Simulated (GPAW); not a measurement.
# 1T-NbSSe monolayer: work function by functional and basis, part 2 of 2

Aim: the work function of both faces of 1T-NbSSe monolayer, and its spread over functionals and bases.

GPAW 26.7.0; GPAW, PAW setups; layer in a repeated cell with vacuum, relaxation of atoms and in-plane cell (the session's first sound run).

So far, upper work function (eV): step 3 (plane waves, PBE) 5.34; step 5 (OptPBE vdW: xc = "optPBE-vdW", GPAW, PAW setups, GPAW) 5.56; step 6 (self-consistent run: xc = "RPBE") 5.26; step 7 (self-consistent run: xc = "vdW-DF2", GPAW, PAW setups, GPAW) 5.68; step 8 (self-consistent run: xc = "revPBE") 5.26.

**9. Real-space grid: mode = "fd"**

Level of this step: GPAW, PAW setups; slab in vacuum (GPAW).

A real-space grid is a second complete basis, so it checks the plane-wave result.

run.py reads:

```python
import json
import numpy as np
from ase import Atoms
from gpaw import GPAW

slab = Atoms(
    ['Se', 'Nb', 'S'],
    positions=[
        [1.71539, 0.99038, 8.00000],
        [0.00000, -0.00000, 9.71232],
        [0.00000, 1.98077, 11.20305]],
    cell=[[3.43078, 0.0, 0.0], [-1.71539, 2.97115, 0.0], [0.0, 0.0, 19.203]],
    pbc=[True, True, False])

slab.calc = GPAW(mode='fd', h=0.18, xc='PBE', kpts={'size': (9, 9, 1), 'gamma': True},
                 occupations={'name': 'fermi-dirac', 'width': 0.05}, nbands='160%',
                 convergence={'density': 1e-05}, maxiter=200,
                 poissonsolver={'dipolelayer': 'xy'},
                 symmetry={'tolerance': 1e-3}, txt='slab.txt')
result = {}
energy = slab.get_potential_energy()
fermi = slab.calc.get_fermi_level()
v = slab.calc.get_electrostatic_potential().mean((0, 1)) - fermi
n = slab.calc.get_pseudo_density().mean((0, 1))
L = slab.cell[2, 2]
z = np.arange(len(v)) * L / len(v)
low, high = slab.positions[:, 2].min(), slab.positions[:, 2].max()
below, above = np.interp([low - 5.8, high + 5.8], z, v)
slopes = [np.interp(x, z, np.gradient(v, z)) for x in (low - 5.8, high + 5.8)]
eps = np.array([[slab.calc.get_eigenvalues(k, s) for k in range(len(slab.calc.get_ibz_k_points()))]
                for s in range(slab.calc.get_number_of_spins())]) - fermi
top, bottom = eps[eps < 0].max(), eps[eps > 0].min()
dipole = slab.get_dipole_moment()[2]
print(f'energy {energy:.4f} eV, Fermi level {fermi:.4f} eV, dipole {dipole:.5f} e A')
print(f'potential 5.8 A off the faces, from the Fermi level: lower {below:.4f} eV, upper {above:.4f} eV')
print(f'slope of the potential there: lower {slopes[0]:.5f}, upper {slopes[1]:.5f} eV/A')
print(f'nearest levels on the mesh: {top:.4f} and {bottom:.4f} eV')
print('magnetic moment', round(slab.get_magnetic_moment(), 3))
result.update(energy=energy, fermi=fermi, dipole=dipole, below=below, above=above, slopes=slopes, edges=[top, bottom],
              z=z.tolist(), v=v.tolist(), n=n.tolist(), positions=slab.positions.tolist(),
              forces=slab.get_forces(apply_constraint=False).tolist(), moments=slab.get_magnetic_moments().tolist())
json.dump(result, open('result.json', 'w'))
```

Launch:

```console
$ OMP_NUM_THREADS=1 OPENBLAS_NUM_THREADS=1 python run.py
```

The log of the run:

```text
energy -20.6530 eV, Fermi level -5.1462 eV, dipole -0.02222 e A
potential 5.8 A off the faces, from the Fermi level: lower 4.9490 eV, upper 5.3433 eV
slope of the potential there: lower -0.00001, upper 0.00000 eV/A
nearest levels on the mesh: -0.0295 and 0.0154 eV
magnetic moment 0.0
```

Wall time 55 s (1 thread of Arm Neoverse V1, shared host); peak memory 0.35 GiB.

This step gave:

* dipole along the normal: -0.02222 e·Å
* levels nearest the Fermi level on the mesh: -0.02945, 0.01538 eV from the Fermi level
* upper work function: 5.343 eV
* lower work function: 4.949 eV

The electrostatic potential energy of an electron (without an applied field's), less the Fermi level, planar mean by z:

z (Å), electrostatic potential energy of an electron (without an applied field's), less the Fermi level, planar mean (eV) and a bar from the least value:
```
      0.0        5.1 ##############################
      0.5        4.9 ##############################
      1.0        4.9 ##############################
      1.5        4.9 ##############################
      2.0        4.9 ##############################
      2.5        4.9 ##############################
      3.0        4.9 ##############################
      3.5        4.9 ##############################
      4.0        4.9 ##############################
      4.5        4.9 ##############################
      5.0        4.9 ##############################
      5.5        4.9 #############################
      6.0        4.8 #############################
      6.5        4.4 #############################
      7.0        2.5 ##########################
      7.5       -5.5 #################
      8.0      -18.7 
      8.5       -7.6 ##############
      9.0       -6.1 ################
      9.5      -17.3 ##
     10.0      -15.6 ####
     10.5       -6.5 ###############
     11.0      -13.3 #######
     11.5       -9.0 ############
     12.0        1.9 ##########################
     12.5        4.6 #############################
     13.0        5.2 ##############################
     13.5        5.3 ##############################
     14.0        5.3 ##############################
     14.5        5.3 ##############################
     15.0        5.3 ##############################
     15.5        5.3 ##############################
     16.0        5.3 ##############################
     16.5        5.3 ##############################
     17.0        5.3 ##############################
     17.5        5.3 ##############################
     18.0        5.3 ##############################
     18.5        5.3 ##############################
     19.0        5.3 ##############################
```

The upper face's work function is 5.343 eV, against 5.344 eV in the first plane-wave PBE run at this geometry.

**10. Atomic orbitals: mode = "lcao"**

Atom-centred orbitals end a few angstrom from the surface, which tests how much the density's tail matters.

run.py: that of step 9 with these lines changed.

```diff
@@ -14,4 +14,4 @@
 
-slab.calc = GPAW(mode='fd', h=0.18, xc='PBE', kpts={'size': (9, 9, 1), 'gamma': True},
-                 occupations={'name': 'fermi-dirac', 'width': 0.05}, nbands='160%',
+slab.calc = GPAW(mode='lcao', basis='dzp', h=0.18, xc='PBE', kpts={'size': (9, 9, 1), 'gamma': True},
+                 occupations={'name': 'fermi-dirac', 'width': 0.05}, nbands='120%',
                  convergence={'density': 1e-05}, maxiter=200,
```

The log of the run:

```text
energy -19.7985 eV, Fermi level -5.1586 eV, dipole -0.02507 e A
potential 5.8 A off the faces, from the Fermi level: lower 4.9361 eV, upper 5.3810 eV
slope of the potential there: lower 0.00000, upper 0.00000 eV/A
nearest levels on the mesh: -0.1160 and 0.0007 eV
magnetic moment 0.0
```

Wall time 65 s (1 thread); peak memory 0.26 GiB.

Numbers from this step:

- dipole along the normal: -0.02507 e·Å
- levels nearest the Fermi level on the mesh: -0.1160, 7.36e-4 eV from the Fermi level
- upper work function: 5.381 eV
- lower work function: 4.936 eV

The upper face's work function is 5.381 eV, against 5.344 eV in the first plane-wave PBE run at this geometry.

**11. All levels side by side**

Times are for 1 thread of Arm Neoverse V1, shared host. Results by setting:

```tsv
no.	run	upper work function (eV)	lower work function (eV)	time	memory (GiB)
1	pw	5.344	4.949	16 s	0.18
2	LDA	5.572	5.220	16 s	0.18
3	optPBE vdW	5.559	5.166	25 s	0.3
4	RPBE	5.260	4.850	16 s	0.18
5	vdW DF2	5.681	5.282	25 s	0.3
6	revPBE	5.256	4.850	16 s	0.18
7	fd	5.343	4.949	55 s	0.35
8	lcao	5.381	4.936	65 s	0.26
```

**12. Side by side**

Results and costs are gathered.

This step: comparison of work functions, dipole and cost (GPAW 26.7.0).

Ladder, by row:

```tsv
step	code	work function, upper (eV)	work function, lower (eV)	dipole (e Å)	wall time (s)	peak memory (GiB)	threads
pw	GPAW	5.344	4.949	-0.02218	15.85	0.18	1
LDA	GPAW	5.572	5.22	-0.01972	15.85	0.18	1
optPBE-vdW	GPAW	5.559	5.166	-0.02209	24.6	0.3	1
RPBE	GPAW	5.26	4.85	-0.02303	15.88	0.18	1
vdW-DF2	GPAW	5.681	5.282	-0.02237	25.32	0.3	1
revPBE	GPAW	5.256	4.85	-0.02281	15.88	0.18	1
fd	GPAW	5.343	4.949	-0.02222	55.27	0.35	1
lcao	GPAW	5.381	4.936	-0.02507	64.82	0.26	1
```

**13. A changed run**

One more run, with changed settings.

This step: GPAW, PAW setups; slab in vacuum (GPAW 26.7.0).

run.py: that of step 10 with these lines changed.

```diff
@@ -3,3 +3,3 @@
 from ase import Atoms
-from gpaw import GPAW
+from gpaw import GPAW, PW
 
@@ -14,5 +14,5 @@
 
-slab.calc = GPAW(mode='lcao', basis='dzp', h=0.18, xc='PBE', kpts={'size': (9, 9, 1), 'gamma': True},
-                 occupations={'name': 'fermi-dirac', 'width': 0.05}, nbands='120%',
-                 convergence={'density': 1e-05}, maxiter=200,
+slab.calc = GPAW(mode=PW(400), xc='PBE', kpts={'size': (9, 9, 1), 'gamma': True},
+                 occupations={'name': 'fermi-dirac', 'width': 0.05}, nbands='160%',
+                 convergence={'density': 1e-05}, maxiter=3,
                  poissonsolver={'dipolelayer': 'xy'},
```

The log of the run:

```text
gpaw.KohnShamConvergenceError
```

Wall time 5.3 s (1 thread); peak memory 0.18 GiB.

No converged result was reached; the numbers in the log don't describe the system.

The fault put into the input: too few SCF iterations (maxiter = 3).

**14. Outcome**

| Item | Value |
| --- | --- |
| work function, upper and lower face | 5.344 and 4.949 eV |
| dipole along the normal | -0.0222 e Å |

**Reading.** With plane waves and PBE the work function is 5.34 eV on the upper face and 4.95 eV on the lower. The two faces differ by 0.40 eV, the step that the slab's dipole makes (e p/(ε0 A) gives 0.39 eV), so the dipole layer is needed. Over the sound runs of the table the upper face's work function spans 5.256 (revPBE) to 5.681 eV (vdW-DF2). The relaxation of atoms and cell ran in a fully periodic cell without the dipole layer, so the atoms of this polar layer felt a small spurious field. The cell holds an odd number of electrons, so without spin polarisation it must come out metallic and without a moment, whatever its true state. The layer's cell and atoms come from the relaxation; spin-orbit coupling and temperature are left out.

[Logs are printed without paths, hosts, clocks, repeated set-up lines and the standing remarks that a program may print on its own settings, such as how far it seeks lower states.]

[Hosts, paths, dates, database ids (printed as entryN), source tags and the programs' standing remarks are cut or masked in the printed files.]
